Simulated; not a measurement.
**What other settings do to the phonons of BeInCl3 (model cell, started as cubic perovskite with Be in the octahedra)**

Wanted: the effect of changed and faulty phonon settings on BeInCl3 (model cell, started as cubic perovskite with Be in the octahedra).

Calculated with an electronic-structure code; DFT PBEsol, scalar-relativistic, plane waves, PAW; PAW set soft_1.

Report form: the programs' logs are mostly left out.

The structure was built from a prototype and need not be the compound's stable phase.

### Step 1. Set-up

The structure is cubic, space group Pm-3m (No. 221). The conventional cell has a = 4.586 Å, b = 4.586 Å, c = 4.586 Å, α = 90.00°, β = 90.00°, γ = 90.00°. Nearest to In lie 12 Cl at 3.24 Å. Be has 6 Cl at 2.29 Å nearest. Cl has 2 Be at 2.29 Å nearest. Farther neighbours and most contacts between anions are not listed.

### Step 2. Linear response at the zone centre

The cell comes from relaxations at this level that are not shown. The zone centre comes first: it holds the modes that light can see, as far as symmetry allows. The response to a homogeneous field gives the Born charges and the dielectric tensor.

File input.yaml:

```yaml
crystal:
  lattice:
    - [4.5855703072, 0.0, 0.0]
    - [0.0, 4.5855703072, 0.0]
    - [0.0, 0.0, 4.5855703072]
  atoms:
    - { symbol: In, position: [0.0, 0.0, 0.0] }
    - { symbol: Be, position: [0.5, 0.5, 0.5] }
    - { symbol: Cl, position: [0.5, 0.5, 0.0] }
    - { symbol: Cl, position: [0.5, 0.0, 0.5] }
    - { symbol: Cl, position: [0.0, 0.5, 0.5] }
kpoints:
  mp_grid: { grid: [8, 8, 8] }
hamiltonian:
  xc: pbesol
  pseudopotentials: { kind: paw, paw: { folder: soft_1 }, xc_functional: pbe }
scf:
  occupations: { method: fixed }
output:
  eigenvalues: true
phonons:
  method: dfpt
  dielectric: true
  rigid_motions: translations
```

The run is started by

```console
> dft run input.yaml --threads 4 --pin off --max-ram 16384MiB --backend cpu --events-out ev --progress --plain --runs-dir out
```

Elapsed: 64 s, on 4 threads of Arm Neoverse V1, shared host; peak memory 1.7 GiB; 4.1 min of CPU time.

This step gave:

```yaml
gap_on_the_k_mesh: 1.689 eV
volume_per_atom: 19.28 Å³
sum_rule_residual_before_enforcement: 1.59e-4 eV/Å²
miss_of_the_charge_sum_rule: 0.002763 e
estimated_error_of_the_dielectric_tensor: 0.01576
estimated_error_of_the_born_charges: 0.01497 e
point_group: m-3m
highest_optical_mode_at_the_zone_centre_no_lo_to_term: 221.2 cm⁻¹
lowest_optical_zone_centre_mode: -289.1 cm⁻¹
mean_high_frequency_dielectric_constant: 5.729
largest_born_charge_third_of_the_trace: 2.818 e
top_of_the_zone_centre_spectrum_with_the_field: 228.3 cm⁻¹
```

Without the LO-TO term. Patterns of degenerate modes are one choice out of their space. Modes at Γ, with each element's share of the kinetic energy (negative means imaginary):

| mode | frequency (cm⁻¹) | symmetry | In % | Be % | Cl % |
| --- | --- | --- | --- | --- | --- |
| 1 | -289.1 | T1u | 0 | 88 | 12 |
| 2 | -289.1 | T1u | 0 | 88 | 12 |
| 3 | -289.1 | T1u | 0 | 88 | 12 |
| 4 | 0.0 | acoustic | 50 | 4 | 46 |
| 5 | 0.0 | acoustic | 50 | 4 | 46 |
| 6 | 0.0 | acoustic | 50 | 4 | 46 |
| 7 | 62.5 | T1u | 50 | 5 | 45 |
| 8 | 62.5 | T1u | 50 | 5 | 45 |
| 9 | 62.5 | T1u | 50 | 5 | 45 |
| 10 | 146.5 | T2u | 0 | 0 | 100 |
| 11 | 146.5 | T2u | 0 | 0 | 100 |
| 12 | 146.5 | T2u | 0 | 0 | 100 |
| 13 | 221.2 | T1u | 0 | 3 | 97 |
| 14 | 221.2 | T1u | 0 | 3 | 97 |
| 15 | 221.2 | T1u | 0 | 3 | 97 |

Displacements in mode 1 (-289.1 cm⁻¹), the largest set to 1:
```
In1  0.00  0.00  0.01
Be2  0.00  0.03  1.00
Cl3  0.00  0.00 -0.18
Cl4  0.00  0.00 -0.05
Cl5  0.00  0.00 -0.05
```

Displacements in mode 13 (221.2 cm⁻¹), the largest set to 1:
```
In1  0.00  0.00  0.01
Be2  0.00  0.31  0.48
Cl3  0.00 -0.36  1.00
Cl4  0.00  0.64 -0.57
Cl5  0.00 -0.36 -0.57
```

Before it was imposed, the acoustic sum rule was missed by 1.6e-4 eV/Å² and the charge sum rule by 0.0028 e. Small misses are needed for a sound result but don't prove that mesh and cutoff are converged. The lowest optical mode is imaginary, 289.1i cm⁻¹, so the energy falls along it.

### Step 3. Response at finite wavevector

Stability and thermal properties need the whole zone. Linear response on a 4×4×4 q mesh gives force constants as far as a supercell of that size would, and the tensors from the zone-centre run are typed in so that the long-range dipole term is interpolated apart.

input.yaml, the sections that differ from step 2:

```yaml
phonons:
  method: dfpt
  qmesh: [4, 4, 4]
  temperatures: { t_max: 1000, t_step: 50 }
  qpath:
    path:
      - [[0.0, 0.0, 0.0], [0.0, 0.5, 0.0], [0.5, 0.5, 0.0], [0.0, 0.0, 0.0], [0.5, 0.5, 0.5], [0.0, 0.5, 0.0]]
      - [[0.5, 0.5, 0.5], [0.5, 0.5, 0.0]]
    npoints: 10
  non_analytic_term:
    high_frequency_dielectric_tensor: [[5.729, 0.0, 0.0], [0.0, 5.729, 0.0], [0.0, 0.0, 5.729]]
    born_effective_charges:
      - { species: In, tensor: [[2.4062, 0.0, 0.0], [0.0, 2.4062, 0.0], [0.0, 0.0, 2.4062]] }
      - { species: Be, tensor: [[2.8182, 0.0, 0.0], [0.0, 2.8182, 0.0], [0.0, 0.0, 2.8182]] }
      - { species: Cl, tensor: [[-1.3845, 0.0, 0.0], [0.0, -1.3845, 0.0], [0.0, 0.0, -2.4555]] }
      - { species: Cl, tensor: [[-1.3845, 0.0, 0.0], [0.0, -2.4555, 0.0], [0.0, 0.0, -1.3845]] }
      - { species: Cl, tensor: [[-2.4555, 0.0, 0.0], [0.0, -1.3845, 0.0], [0.0, 0.0, -1.3845]] }
    source: "zone-centre run at this cell"
# crystal, kpoints, hamiltonian, scf, output: as in step 2
```

It took 11 min on 4 threads; peak memory 2.6 GiB.

This step gave:

```yaml
sum_rule_residual_before_enforcement: 9.11e-5 eV/Å²
lowest_frequency_on_the_path: -289.1 cm⁻¹
highest_frequency_on_the_path_or_at_a_solved_wavevector: 360.8 cm⁻¹
lowest_mode_on_the_q_mesh_acoustic_modes_at_gamma_apart: -289.1 cm⁻¹
```

Frequencies (cm⁻¹) solved at each irreducible wavevector; negative means imaginary. Frequencies by wavevector, by row:

| q in reciprocal lattice units | star | mode 1 | mode 2 | mode 3 | mode 4 | mode 13 | mode 14 | mode 15 |
| --- | --- | --- | --- | --- | --- | --- | --- | --- |
| 0 0 0 | 1 | -289.1 | -289.1 | -289.1 | 0 | 221.2 | 221.2 | 221.2 |
| 0 0 0.25 | 6 | -286 | -286 | 39.8 | 39.8 | 220.9 | 220.9 | 260.4 |
| 0 0 -0.5 | 3 | -283 | -283 | 44.9 | 44.9 | 221.1 | 221.1 | 315.2 |
| 0 0.25 0.25 | 12 | -283 | -179.7 | 35.5 | 37.6 | 219.9 | 244.7 | 267.9 |
| 0 0.25 -0.5 | 12 | -279.9 | -154.9 | 43.7 | 45.8 | 222.6 | 258.1 | 316.3 |
| 0 -0.5 -0.5 | 3 | -276.9 | -99 | 45.3 | 45.3 | 272.4 | 319 | 319 |
| 0.25 0.25 0.25 | 8 | -176.6 | -176.6 | 31.8 | 44.7 | 220.4 | 258.3 | 289.6 |
| 0.25 0.25 -0.5 | 12 | -173.6 | -139 | 45.3 | 47.5 | 244 | 285.3 | 328.2 |
| 0.25 -0.5 -0.5 | 6 | -155.9 | -104.1 | 48.1 | 48.1 | 296.6 | 339.8 | 339.8 |
| -0.5 -0.5 -0.5 | 1 | -109.2 | -109.2 | 49.7 | 49.7 | 360.8 | 360.8 | 360.8 |

Symmetry leaves 10 wavevectors to solve. The lowest mode among them, the acoustic zeros apart, lies at Γ and is imaginary, 289.1i cm⁻¹, so the energy falls along it.

### Step 4. Test: a path without a q mesh

The change under test: a path without a q mesh. Against the base run the input also has no typed dielectric and Born tensors and a cap on SCF iterations.

This step: DFT PBEsol, scalar-relativistic, plane waves, PAW.

input.yaml, the sections that differ from step 3:

```yaml
scf:
  occupations: { method: fixed }
  max_iter: 50
phonons:
  method: dfpt
  qpath: { path: [[0, 0, 0], [0.5, 0, 0]], npoints: 10 }
# crystal, kpoints, hamiltonian, output: as in step 3
```

It took 0.02 s on 4 threads; peak memory 0.032 GiB.

The program refused the input before any cycle.

The program's message: “Error: invalid value for `phonons.qpath`: set with method: dfpt but no qmesh — the dispersion is interpolated from the force constants that qmesh's solves give; without qmesh the run has at most the z …”

The fault put into the input: a path without a q mesh.

### Step 5. Test: SCF threshold 1e-07 eV

The change under test: SCF threshold 1e-07 eV. Left out, the threshold of a response run is 1e-10 eV or tighter, since second derivatives need a tighter ground state than energies do; the typed value is looser. Against the base run the input also has a 2×2×2 q mesh and its own field response in place of the typed tensors.

This step: DFT PBEsol, scalar-relativistic, plane waves, PAW; PAW set soft_1.

input.yaml, the sections that differ from step 4:

```yaml
scf:
  occupations: { method: fixed }
  convergence: { dr2_threshold: 1.0e-07 }
phonons:
  method: dfpt
  dielectric: true
  rigid_motions: translations
  qmesh: [2, 2, 2]
  temperatures: { t_max: 1000, t_step: 50 }
  qpath:
    path:
      - [[0.0, 0.0, 0.0], [0.0, 0.5, 0.0], [0.5, 0.5, 0.0], [0.0, 0.0, 0.0], [0.5, 0.5, 0.5], [0.0, 0.5, 0.0]]
      - [[0.5, 0.5, 0.5], [0.5, 0.5, 0.0]]
    npoints: 10
# crystal, kpoints, hamiltonian, output: as in step 4
```

The job ended after 3.3 min (4 threads; peak memory 1.7 GiB).

Numbers from this step:

| Quantity | Value |
| --- | --- |
| sum-rule residual before enforcement | 0.003501 eV/Å² |
| miss of the charge sum rule | 0.001482 e |
| estimated error of the Born charges | 0.02438 e |

Frequencies (cm⁻¹) solved at each irreducible wavevector; negative means imaginary. Frequencies by wavevector, by row:

| q in reciprocal lattice units | star | mode 1 | mode 2 | mode 3 | mode 4 | mode 13 | mode 14 | mode 15 |
| --- | --- | --- | --- | --- | --- | --- | --- | --- |
| 0 0 0 | 1 | -289.1 | -289.1 | -289.1 | 0 | 221.2 | 221.2 | 221.2 |
| 0 0 -0.5 | 3 | -283 | -283 | 44.9 | 44.9 | 221.1 | 221.1 | 315.2 |
| 0 -0.5 -0.5 | 3 | -276.9 | -99 | 45.3 | 45.3 | 272.4 | 319 | 319 |
| -0.5 -0.5 -0.5 | 1 | -109.2 | -109.2 | 49.7 | 49.7 | 360.8 | 360.8 | 360.8 |

Without the LO-TO term. Patterns of degenerate modes are one choice out of their space. The modes at Γ (shares of kinetic energy by element, %) (negative means imaginary):

(Unchanged from step 2.)

With SCF threshold 1e-07 eV the modes at Γ move by less than 0.1 cm⁻¹.

### Step 6. Results

* highest optical mode at the zone centre (no LO-TO term), base: 221 cm⁻¹
* lowest optical zone-centre mode, base: -289 cm⁻¹
* highest optical mode at the zone centre (no LO-TO term), SCF threshold 1e-07 eV: 221 cm⁻¹
* lowest optical zone-centre mode, SCF threshold 1e-07 eV: -289 cm⁻¹

**Reading.** With a path without a q mesh the run was refused at the start: a path without a q mesh. With SCF threshold 1e-07 eV the modes at Γ move by less than 0.1 cm⁻¹. The base run itself has imaginary modes: it ran to its end, but the structure is not a minimum. The PAW files were made for PBE and serve the other functionals too. The starting cell was built on a prototype and not taken from a measurement, so the phase need not exist. These are harmonic frequencies at zero temperature: anharmonic shifts, linewidths and thermal expansion are left out.

[Logs are printed without paths, hosts, clocks, repeated set-up lines and the standing remarks that a program may print on its own settings, such as how far it seeks lower states.]

[Hosts, paths, dates, database ids (printed as entryN), source tags and the programs' standing remarks are cut or masked in the printed files.]
